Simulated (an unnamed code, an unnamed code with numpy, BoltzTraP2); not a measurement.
## CdSnS2 (invented, CuAu-ordered zincblende type): |S| of electrons against n = N_ionised, fitted and tested on a withheld row

System: CdSnS2 (invented, CuAu-ordered zincblende type), 1 Cd, 1 Sn and 2 S in the cell, space group P-4m2. Cell as run: a = 4.262, b = 4.262, c = 6.317 Å, angles 90.0, 90.0, 90.0°, 4 atoms. From the study “CdSnS2 (invented, CuAu-ordered zincblende type): polar coupling, polarons and model mobilities”.

Method: DFT PBEsol, scalar-relativistic, plane waves, PAW (unnamed code). Settings shared by all rows: cutoff 420 eV. The relaxation-time mobilities include in-scattering, computed again from the inputs after a first pass without it. The continuum model cannot tell whether a carrier traps itself on a few atoms, as holes do in many halides and oxides. Two models stand side by side: the polaron model dresses the carrier and counts polar modes alone, while the relaxation-time model keeps the bare mass and adds acoustic and impurity scattering, so their mobilities need not agree. Hellwarth's formula also reads low where kT is well under the phonon energy, by about 3kT/2ħω. These are closed-form models on parabolic, isotropic bands, good for trends.

Parabolic valleys; elastic rates added, polar scattering with in-scattering (Rode's ladder).

Computed values, one withheld:

| n = N_ionised (cm⁻³) | \|S\| of electrons (μV/K) |
| --- | --- |
| 1.000e15 | 1003 |
| 1.000e16 | 805 |
| 1.000e17 | ? |
| 1.000e18 | 422 |
| 1.000e19 | 241 |
| 1.000e20 | 90 |

**Question.** Fit the rows given and predict the |S| of electrons at n = N_ionised = 1.000e17 cm⁻³.

**Law.** For a non-degenerate semiconductor the Seebeck coefficient moves by (k/e) ln 10 = 198 μV/K for each decade of carriers, a straight line in log10 n. Only rows with |S| over 200 μV/K (a picked bound, near the onset of degeneracy) and past any maximum of |S| are used. In symbols, S = c0 + c1 log10 n, with |S| of electrons in μV/K.

**Fit.** Least squares on 4 rows: the means are 17 for log10 n and 617.75 for the value; the sums about the means are Sxx = 10 and Sxy = -1907. So c1 = Sxy/Sxx = -190.7 and c0 = 617.75 − c1 × 17 = 3859.65.

| n = N_ionised (cm⁻³) | log10 n | computed | fit | computed − fit |
| --- | --- | --- | --- | --- |
| 1.000e15 | 15 | 1003 | 999.2 | 3.8 |
| 1.000e16 | 16 | 805 | 808.5 | -3.5 |
| 1.000e18 | 18 | 422 | 427.1 | -5.1 |
| 1.000e19 | 19 | 241 | 236.4 | 4.6 |

The slope is -191 μV/K a decade, 96 % of the non-degenerate 198.

**Prediction.** At n = N_ionised = 1.000e17 cm⁻³, log10 n = 17, so the law predicts 617.8 μV/K. The computed value is 610 μV/K, 7.8 below the prediction (1.3 % of it). The row lies between fitted rows, so this is an interpolation. The miss is 1.8 times the rms residual of the fit, 4.3.

Measured cost of this study's runs, whether or not they are used above (PBEsol, CdSnS2, 4 atoms), all on 2 threads of Arm Neoverse V2, shared host:

| program | run | k-mesh | cutoff | dense mesh | runs | wall time |
| --- | --- | --- | --- | --- | --- | --- |
| unnamed code | SCF | 4×4×4 | 420 eV | – | 1 | 2.2 s |
| unnamed code | cell relaxation | 6×6×4 | 420 eV | – | 1 | 16 s |
| unnamed code | cell relaxation | 8×8×6 | 420 eV | – | 2 | 25 to 52 s each |
| unnamed code | SCF, dense-mesh levels and bands, from a saved state | 8×8×6 | 420 eV | 14×14×10 | 1 | 41 s |
| unnamed code | SCF and states at listed k-points, from a saved state | 8×8×6 | 420 eV | – | 3 | 9.8 to 42 s each |
| BoltzTraP2 | BoltzTraP2 interpolation and integration | – | – | 14×14×10 | 1 | 3.9 s |
| unnamed code | relaxation of atoms and states at listed k-points | 6×6×6 | 420 eV | – | 6 | 12 to 36 s each |
| unnamed code | SCF | 6×6×6 | 420 eV | – | 3 | 5.2 to 10 s each |
| unnamed code | DFPT phonons | 8×8×6 | 420 eV | – | 1 | 5.3 min |

[Hosts, paths, dates, database ids (printed as entryN), source tags and the programs' standing remarks are cut or masked in the printed files.]
